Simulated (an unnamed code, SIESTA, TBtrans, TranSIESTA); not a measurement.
# 3 layers of Pt in Pd(100), on the host's in-plane sites (relaxed at zero bias, lead layers held): electron transport, part 3 of 4

Aim: how much does the transmission of 3 layers of Pt in Pd(100), on the host's in-plane sites (relaxed at zero bias, lead layers held) hang on the level of theory, and what does each level cost? The current runs along the third cell vector; the first and last atoms are layers of the leads.

SIESTA 5.4.2, the unnamed code, TranSIESTA 5.4.2 and TBtrans 5.4.2; PBE, numerical atomic orbitals (DZP), PseudoDojo norm-conserving files converted to PSML; other levels are named step by step (the session's first sound run).

So far, transmission at the Fermi level: step 3 (the same cell by plane waves) 1.22.

In doubt: a PseudoDojo file used here is known to give poor structures and forces, which bears on pressures, cells, forces and phonons.

## (6) T(E) at 0 V, case PBE, DZP

This step: PBE, numerical atomic orbitals (DZP), PseudoDojo norm-conserving files converted to PSML; open system by non-equilibrium Green functions (TBtrans 5.4.2).

With the Hamiltonian fixed, the transmission follows on an energy grid along the real axis; no further self-consistency is needed.

TBT.fdf reads:

```
TS.Voltage 0 eV
%block TBT.k
  18 0 0 0.0
  0 18 0 0.0
  0 0 1 0.0
%endblock TBT.k
%block TBT.Contour.line
  from -1.02 eV to 1.02 eV
  delta 0.04 eV
  method mid-rule
%endblock TBT.Contour.line
TBT.T.Bulk true
TBT.DOS.Gf true
TBT.T.Eig 0
TBT.Elecs.Eta 0.0001 eV
%include DEV.fdf
```

On the command line:

```sh
> OMP_NUM_THREADS=1 mpirun -n 4 tbtrans TBT.fdf > dzp.tbt0.out
```

The log of the run:

```text
[set-up: chosen lines alone; mixer, timer, moment and ruler lines and repeats of a warning are left out throughout]
                           *  WELCOME TO TBtrans  *
reinit: Reading from file TBT.fdf
reinit: System Label: DEV
tbt: Number of transport k-points = 164
tbt: Electronic temperature (reference)             =  300.0000 K
tbt: No applied bias
tbt:           >> Electrodes <<
tbt: >> Left
tbt:   Chemical shift                               =    0.000000 eV
tbt:   Electronic temperature                       =  300.000000 K
tbt:   Electrode self-energy imaginary Eta          =  0.1000E-03 eV
tbt: >> Right
tbt:   Chemical shift                               =    0.000000 eV
tbt:   Electronic temperature                       =  300.000000 K
tbt:   Electrode self-energy imaginary Eta          =  0.1000E-03 eV
ts:              >> TBtrans contour <<
 Left principal cell is perfect!
 Right principal cell is perfect!
Region (8): [A]-device
  [ 5 -- 12 ]
  [ 1 -- 4 ]
  [ 5 -- 8 ]
  [ 13 -- 16 ]
  [ 9 -- 12 ]
Region (3): [TRI] device region
tbt: Estimated file size of DEV.TBT.nc: 9.805 MB
[...]
Currents (ensure entire Fermi function window):
Left -> Right, V [V] / I [A]:  0.00000     V /  0.00000     A
Left -> Right, V [V] / P [W]:  0.00000     V /  0.00000     W
```

Hardware: 4 MPI ranks of Arm Neoverse V1, shared host.

Numbers from this step:

* transmission at the Fermi level: 1.222
* open channels of the lead: 1.617
* conductance: 1.254 G₀
* conductance per area: 1.25e15 S/m²
* thermopower: 29.08 μV/K

One spin. The transmission by energy, zero at the Fermi level:

```
energy (eV)  transmission
     -1.000          1.78
     -0.920          1.73
     -0.880          1.73
     -0.800          1.81
     -0.720          1.87
     -0.640          1.91
     -0.600          1.97
     -0.520          1.98
     -0.440          2.07
     -0.360          2.13
     -0.320          2.12
     -0.280          2.16
     -0.240          2.06
     -0.160          2.14
     -0.120          2.00
     -0.040          1.44
      0.000          1.22
      0.040          1.05
      0.120         0.833
      0.160         0.765
      0.240         0.597
      0.320         0.538
      0.360         0.539
      0.440         0.553
      0.520         0.573
      0.600         0.611
      0.640         0.616
      0.720         0.627
      0.800         0.635
      0.880         0.641
      0.920         0.646
      1.000         0.653
```

At the mean Fermi level; k in fractions of b1, b2. Transmission by k, the first 40 of 164 rows:

```
      k1       k2    weight        t
 -0.4444        0  0.006173  1.84e-6
 -0.3889        0  0.006173   0.9711
 -0.3333        0  0.006173    2.329
 -0.2778        0  0.006173    2.281
 -0.2222        0  0.006173    2.182
 -0.1667        0  0.006173     1.97
 -0.1111        0  0.006173    1.993
-0.05556        0  0.006173    2.431
       0        0  0.003086    2.686
     0.5        0  0.003086  7.77e-6
 -0.4444  0.05556  0.006173  2.55e-7
 -0.3889  0.05556  0.006173  3.33e-5
 -0.3333  0.05556  0.006173   0.9691
 -0.2778  0.05556  0.006173   0.4197
 -0.2222  0.05556  0.006173    1.776
 -0.1667  0.05556  0.006173    1.952
 -0.1111  0.05556  0.006173    1.924
-0.05556  0.05556  0.006173    1.851
       0  0.05556  0.006173    2.431
 0.05556  0.05556  0.006173    1.851
  0.1111  0.05556  0.006173    1.924
  0.1667  0.05556  0.006173    1.952
  0.2222  0.05556  0.006173    1.776
  0.2778  0.05556  0.006173   0.4197
  0.3333  0.05556  0.006173   0.9691
  0.3889  0.05556  0.006173  3.33e-5
  0.4444  0.05556  0.006173  2.55e-7
     0.5  0.05556  0.006173  9.84e-6
 -0.4444   0.1111  0.006173  7.47e-6
 -0.3889   0.1111  0.006173  3.30e-8
 -0.3333   0.1111  0.006173   0.9869
 -0.2778   0.1111  0.006173   0.9929
 -0.2222   0.1111  0.006173    1.677
 -0.1667   0.1111  0.006173    1.829
 -0.1111   0.1111  0.006173    1.854
-0.05556   0.1111  0.006173    1.924
       0   0.1111  0.006173    1.993
 0.05556   0.1111  0.006173    1.924
  0.1111   0.1111  0.006173    1.854
  0.1667   0.1111  0.006173    1.829
```

Mulliken DOS an atom, one spin over height of the atomic layer and energy from the Fermi level.

Values in states/eV, 22 rows by 8 columns, each cell a mean:
```
0.09 0.08 0.08 0.08 0.08 0.08 0.09 0.09
0.08 0.08 0.08 0.08 0.08 0.08 0.09 0.09
0.09 0.08 0.08 0.08 0.08 0.08 0.09 0.09
0.09 0.08 0.08 0.08 0.08 0.08 0.09 0.09
0.10 0.09 0.09 0.09 0.09 0.09 0.10 0.11
0.12 0.10 0.09 0.09 0.09 0.10 0.13 0.17
0.13 0.11 0.10 0.10 0.10 0.11 0.13 0.15
0.10 0.10 0.10 0.10 0.10 0.10 0.10 0.10
0.43 0.21 0.28 0.24 0.28 0.21 0.23 0.22
0.42 0.32 0.45 0.46 0.45 0.33 0.37 0.43
0.78 0.62 0.69 0.73 0.68 0.61 0.75 0.89
1.33 1.21 1.02 1.09 1.01 1.21 1.27 1.53
1.53 1.38 1.09 1.13 1.08 1.37 1.45 1.67
1.21 1.09 0.81 0.83 0.81 1.07 1.16 1.33
1.06 0.87 0.72 0.62 0.73 0.87 1.01 1.04
1.08 0.88 0.76 0.59 0.76 0.88 1.03 1.00
0.77 0.69 0.59 0.52 0.59 0.69 0.74 0.73
0.76 0.65 0.53 0.47 0.54 0.65 0.74 0.79
0.87 0.70 0.54 0.46 0.54 0.70 0.86 1.02
0.78 0.68 0.53 0.46 0.53 0.68 0.76 0.79
0.73 0.61 0.48 0.43 0.48 0.61 0.71 0.73
0.80 0.69 0.54 0.49 0.54 0.70 0.78 0.81
```
Columns: height of the atomic layer (Å) from 8.87 to 22.8; rows upwards: energy from the Fermi level (eV) from -1 to 1.

One spin. Open channels of the lead against energy, zero at the Fermi level:

```
energy (eV)  open channels of the lead
     -1.000                       2.28
     -0.960                       2.24
     -0.880                       2.05
     -0.840                       2.13
     -0.800                       2.21
     -0.720                       2.22
     -0.680                       2.23
     -0.640                       2.34
     -0.560                       2.21
     -0.520                       2.21
     -0.440                       2.42
     -0.400                       2.38
     -0.360                       2.38
     -0.280                       2.42
     -0.240                       2.27
     -0.200                       2.44
     -0.120                       2.39
     -0.080                       2.18
     -0.040                       1.89
      0.000                       1.62
      0.040                       1.40
      0.080                       1.13
      0.120                       1.10
      0.200                      0.896
      0.240                      0.718
      0.280                      0.595
      0.360                      0.595
      0.400                      0.645
      0.440                      0.645
      0.520                      0.632
      0.560                      0.632
      0.640                      0.657
      0.680                      0.682
      0.720                      0.682
      0.800                      0.682
      0.840                      0.682
      0.880                      0.707
      0.960                      0.707
      1.000                      0.756
```

One spin; device region. The density of states, device by energy, zero at the Fermi level; read off at these points:

```
energy (eV)  density of states, device (states/eV)
     -1.000                                   5.75
     -0.920                                   4.67
     -0.880                                   4.75
     -0.800                                   5.18
     -0.720                                   5.43
     -0.680                                   6.04
     -0.640                                   5.36
     -0.600                                   4.99
     -0.520                                   5.06
     -0.440                                   6.34
     -0.400                                   7.77
     -0.360                                   6.71
     -0.320                                   7.07
     -0.240                                   7.37
     -0.160                                   11.4
     -0.120                                   10.2
     -0.040                                   9.05
      0.000                                   9.94
      0.040                                   4.38
      0.120                                   3.55
      0.160                                   2.68
      0.240                                   2.01
      0.320                                  0.771
      0.360                                  0.776
      0.440                                  0.965
      0.520                                  0.839
      0.600                                  0.712
      0.640                                  0.694
      0.720                                  0.680
      0.800                                  0.667
      0.880                                  0.663
      0.920                                  0.664
      1.000                                  0.682
```

The conductance is 1.25 G0. By hand: With G0 = 2e²/h = 77.48 µS, G = 1.25 × 77.48 µS = 97.1 µS, a resistance of 10.3 kΩ a cell. Mott's formula S = −(π²k²T/3e) d ln T/dE has the factor 7.33 µV/K × eV at 300 K; T(−0.05 eV) = 1.522 and T(+0.05 eV) = 1.008 give a slope of -4.12 per eV and S ≈ 30.2 µV/K, against 29.1 from the full integral. Per area that is a resistance of 8.0e-4 Ω µm², or 0.188 fΩ m² once the contact resistance of the lead's 1.640 channels (thermal mean) is taken off.

## (7) The junction at zero bias, case basis DZ

This step: PBE, numerical atomic orbitals (DZ), PseudoDojo norm-conserving files converted to PSML; open system by non-equilibrium Green functions (TranSIESTA 5.4.2).

Changed here: basis DZ. A smaller basis is cheaper as a rule and a larger one more complete; the conductance shows what that is worth. The electrode was run again at this level first.

DEV.fdf reads:

```
SystemLabel DEV
NumberOfAtoms 16
NumberOfSpecies 2
%block ChemicalSpeciesLabel
  1 46 Pd
  2 78 Pt
%endblock ChemicalSpeciesLabel
LatticeConstant 1.0 Ang
%block LatticeVectors
  2.786001 0.000000 0.000000
  0.000000 2.786001 0.000000
  0.000000 0.000000 31.656031
%endblock LatticeVectors
AtomicCoordinatesFormat Ang
%block AtomicCoordinatesAndAtomicSpecies
  0.000000 0.000000 0.985000 1
  1.393000 1.393000 2.955000 1
  0.000000 0.000000 4.925000 1
  1.393000 1.393000 6.895000 1
  -0.000000 -0.000000 8.867394 1
  1.393000 1.393000 10.843685 1
  -0.000000 -0.000000 12.826946 2
  1.393000 1.393000 14.842824 2
  -0.000000 -0.000000 16.858618 2
  1.393000 1.393000 18.842048 1
  -0.000000 -0.000000 20.819115 1
  1.393000 1.393000 22.791235 1
  0.000000 0.000000 24.761031 1
  1.393000 1.393000 26.731031 1
  0.000000 0.000000 28.701031 1
  1.393000 1.393000 30.671031 1
%endblock AtomicCoordinatesAndAtomicSpecies
XC.Functional GGA
XC.Authors PBE
PAO.BasisSize DZ
PAO.EnergyShift 0.01 Ry
PAO.SplitNorm 0.15
Mesh.Cutoff 300 Ry
ElectronicTemperature 300 K
Spin non-polarized
MaxSCFIterations 200
SCF.MustConverge true
SCF.DM.Tolerance 0.002
SCF.H.Tolerance 0.03 eV
TS.SCF.DM.Tolerance 0.0001
TS.SCF.H.Tolerance 2.205e-04 Ry
SCF.Mixer.Method Pulay
SCF.Mixer.Weight 0.05
SCF.Mixer.History 10
WriteMullikenPop 1
%block kgrid.MonkhorstPack
  10 0 0 0.0
  0 10 0 0.0
  0 0 2 0.0
%endblock kgrid.MonkhorstPack
%block TS.Elecs
  Left
  Right
%endblock TS.Elecs
%block TS.Elec.Left
  HS ELEC.TSHS
  DM-init bulk
  chemical-potential Left
  semi-inf-direction -A3
  electrode-position 1
  bulk true
  Eta 0.0001 eV
  Out-of-core true
  tbt.Out-of-core false
%endblock TS.Elec.Left
%block TS.Elec.Right
  HS ELEC.TSHS
  DM-init bulk
  chemical-potential Right
  semi-inf-direction +A3
  electrode-position end -1
  bulk true
  Eta 0.0001 eV
  Out-of-core true
  tbt.Out-of-core false
%endblock TS.Elec.Right
%block TS.ChemPots
  Left
  Right
%endblock TS.ChemPots
%block TS.ChemPot.Left
  mu V/2
  contour.eq
    begin
      C-Left
      T-Left
    end
%endblock TS.ChemPot.Left
%block TS.Contour.C-Left
  part circle
  from -120.0 eV + V/2 to -10 kT + V/2
  points 40
  method g-legendre
%endblock TS.Contour.C-Left
%block TS.Contour.T-Left
  part tail
  from prev to inf
  points 10
  method g-fermi
%endblock TS.Contour.T-Left
%block TS.ChemPot.Right
  mu -V/2
  contour.eq
    begin
      C-Right
      T-Right
    end
%endblock TS.ChemPot.Right
%block TS.Contour.C-Right
  part circle
  from -120.0 eV - V/2 to -10 kT - V/2
  points 40
  method g-legendre
%endblock TS.Contour.C-Right
%block TS.Contour.T-Right
  part tail
  from prev to inf
  points 10
  method g-fermi
%endblock TS.Contour.T-Right
TS.Elecs.Neglect.Principal true
TS.Contours.Eq.Pole 2.5 eV
%block TS.Contours.nEq
  neq
%endblock TS.Contours.nEq
%block TS.Contour.nEq.neq
  part line
  from -|V|/2 - 5 kT to |V|/2 + 5 kT
  delta 0.02 eV
  method mid-rule
%endblock TS.Contour.nEq.neq
Diag.ParallelOverK true
SaveElectrostaticPotential true
DM.UseSaveDM true
SolutionMethod transiesta
TS.Voltage 0 eV
TS.SCF.dQ.Converge false
TS.Contours.nEq.Eta 0.005 eV
```

On the command line:

```sh
> OMP_NUM_THREADS=1 mpirun -n 4 siesta DEV.fdf > dz.scf0.out
```

The log of the run:

```text
[...]
initatomlists: Number of atoms, orbitals, and projectors:     16   256   330
siesta: k-grid: Number of k-points = 116
ts: Voltage                                         =    0.0000 Volts
Attempting to read DM, EDM from TSDE file... Failed...
Attempting to read DM from file... Failed...
InitMesh: MESH = 30 x 30 x 360 = 324000
[...]
iscf     Eharris(eV)        E_KS(eV)     FreeEng(eV)     dDmax    Ef(eV) dHmax(eV)
[...]
ts-scf:   14   -68732.973838   -68732.972095   -68732.972095  0.000220 -5.421595  0.005254
[...]
ts-scf:   16   -68732.980496   -68732.978393   -68732.978393  0.000268 -5.421595  0.002253
ts-q:   144.376    72.312    -0.362    72.312    -0.328 -0.216E-02
ts-scf:   17   -68732.978888   -68732.978630   -68732.978630  0.000047 -5.421595  0.001146
[...]
SCF Convergence by DM+H criterion
max |DM_out - DM_in|         :     0.0000469884
max |H_out - H_in|      (eV) :     0.0011460788
     Q(TS) - Q(dev)          :    -0.0021581011
SCF cycle converged after 17 iterations
Total charge                  [Q]  :    287.99784
Excess charge                [dQ]  : -2.15810E-03
siesta:         Total =  -58562.751428
siesta:         Fermi =      -5.421595
Job completed
```

The open region is not held to a fixed charge; it ends 0.0022 electron under neutrality, which is small.

## (8) Transmission at zero bias, case basis DZ

This step: PBE, numerical atomic orbitals (DZ), PseudoDojo norm-conserving files converted to PSML; open system by non-equilibrium Green functions (TBtrans 5.4.2).

TBT.fdf is that of step 6.

On the command line:

```sh
> OMP_NUM_THREADS=1 mpirun -n 4 tbtrans TBT.fdf > dz.tbt0.out
```

The log of the run:

```text
[set-up: chosen lines alone; mixer, timer, moment and ruler lines and repeats of a warning are left out throughout]
                           *  WELCOME TO TBtrans  *
reinit: Reading from file TBT.fdf
reinit: System Label: DEV
tbt: Number of transport k-points = 164
tbt: Electronic temperature (reference)             =  300.0000 K
tbt: No applied bias
tbt:           >> Electrodes <<
tbt: >> Left
tbt:   Chemical shift                               =    0.000000 eV
tbt:   Electronic temperature                       =  300.000000 K
[...]
tbt:   Chemical shift                               =    0.000000 eV
tbt:   Electronic temperature                       =  300.000000 K
tbt:   Electrode self-energy imaginary Eta          =  0.1000E-03 eV
ts:              >> TBtrans contour <<
 Left principal cell is perfect!
 Right principal cell is perfect!
Region (8): [A]-device
  [ 5 -- 12 ]
  [ 1 -- 4 ]
  [ 5 -- 8 ]
  [ 13 -- 16 ]
  [ 9 -- 12 ]
Region (3): [TRI] device region
tbt: Estimated file size of DEV.TBT.nc: 8.273 MB
[...]
Currents (ensure entire Fermi function window):
Left -> Right, V [V] / I [A]:  0.00000     V /  0.00000     A
Left -> Right, V [V] / P [W]:  0.00000     V /  0.00000     W
```

One spin. Table of transmission by energy, zero at the Fermi level:

```
energy (eV)  transmission
     -1.000          1.98
     -0.960          1.97
     -0.880          1.94
     -0.840          1.96
     -0.800          1.98
     -0.720          2.05
     -0.680          2.05
     -0.640          2.11
     -0.560          2.14
     -0.520          2.11
     -0.440          2.17
     -0.400          2.19
     -0.360          2.25
     -0.320          2.30
     -0.280          2.29
     -0.240          2.16
     -0.200          2.19
     -0.120          1.97
     -0.080          1.78
     -0.040          1.50
      0.000          1.26
      0.040          1.06
      0.080         0.923
      0.120         0.882
      0.200         0.729
      0.240         0.595
      0.280         0.534
      0.360         0.539
      0.400         0.546
      0.440         0.556
      0.520         0.607
      0.560         0.612
      0.640         0.624
      0.680         0.627
      0.720         0.630
      0.800         0.634
      0.840         0.636
      0.880         0.640
      0.960         0.645
      1.000         0.647
```

The conductance is 1.29 G0, 2.7 % over that of the case PBE, DZP. Per area that is a resistance of 7.8e-4 Ω µm², or 0.170 fΩ m² once the contact resistance of the lead's 1.649 channels (thermal mean) is taken off.

## (9) Self-consistent junction, 0 V, case two zetas on s and p semicore shells

This step: PBE, numerical atomic orbitals (DZP), PseudoDojo norm-conserving files converted to PSML; open system by non-equilibrium Green functions (TranSIESTA 5.4.2).

Changed here: two zetas on s and p semicore shells. A second zeta on the semicore shells lowers the energy and can shift d bands. The electrode was run again at this level first.

DEV.fdf: that of step 7 with these lines changed.

```diff
@@ -34,3 +34,3 @@
 XC.Authors PBE
-PAO.BasisSize DZ
+PAO.BasisSize DZP
 PAO.EnergyShift 0.01 Ry
@@ -50,2 +50,22 @@
 WriteMullikenPop 1
+%block PAO.Basis
+Pd 4
+  n=4 0 2
+    0.0 0.0
+  n=5 0 2 P 1
+    0.0 0.0
+  n=4 1 2
+    0.0 0.0
+  n=4 2 2
+    0.0 0.0
+Pt 4
+  n=5 0 2
+    0.0 0.0
+  n=6 0 2 P 1
+    0.0 0.0
+  n=5 1 2
+    0.0 0.0
+  n=5 2 2
+    0.0 0.0
+%endblock PAO.Basis
 %block kgrid.MonkhorstPack
```

On the command line:

```sh
> OMP_NUM_THREADS=1 mpirun -n 4 siesta DEV.fdf > semicore.scf0.out
```

The log of the run:

```text
[...]
initatomlists: Number of atoms, orbitals, and projectors:     16   368   330
siesta: k-grid: Number of k-points = 116
ts: Voltage                                         =    0.0000 Volts
Attempting to read DM, EDM from TSDE file... Failed...
Attempting to read DM from file... Failed...
InitMesh: MESH = 30 x 30 x 360 = 324000
[...]
iscf     Eharris(eV)        E_KS(eV)     FreeEng(eV)     dDmax    Ef(eV) dHmax(eV)
[...]
ts-scf:   25   -68748.881866   -68748.885470   -68748.885470  0.000070 -5.622379  0.009853
[...]
ts-scf:   27   -68748.882376   -68748.881279   -68748.881279  0.000036 -5.622379  0.003234
ts-q:   143.632    71.609     0.373    71.609     0.387  0.629E-03
ts-scf:   28   -68748.886808   -68748.884042   -68748.884042  0.000086 -5.622379  0.001729
[...]
SCF Convergence by DM+H criterion
max |DM_out - DM_in|         :     0.0000857999
max |H_out - H_in|      (eV) :     0.0017293102
     Q(TS) - Q(dev)          :     0.0006292788
SCF cycle converged after 28 iterations
Total charge                  [Q]  :    288.00063
Excess charge                [dQ]  :  6.29279E-04
siesta:         Total =  -58576.940973
siesta:         Fermi =      -5.622379
Job completed
```

The open region is not held to a fixed charge; it ends 6.3e-4 electron over neutrality, which is small.

(Part 3 of 4 ends here.)

[Logs are printed without paths, hosts, clocks, repeated set-up lines and the standing remarks that a program may print on its own settings, such as how far it seeks lower states.]

[Hosts, paths, dates, database ids (printed as entryN), source tags and the programs' standing remarks are cut or masked in the printed files.]

[The hand estimate by Mott's formula is printed only where it lies within 25 % of the full integral.]
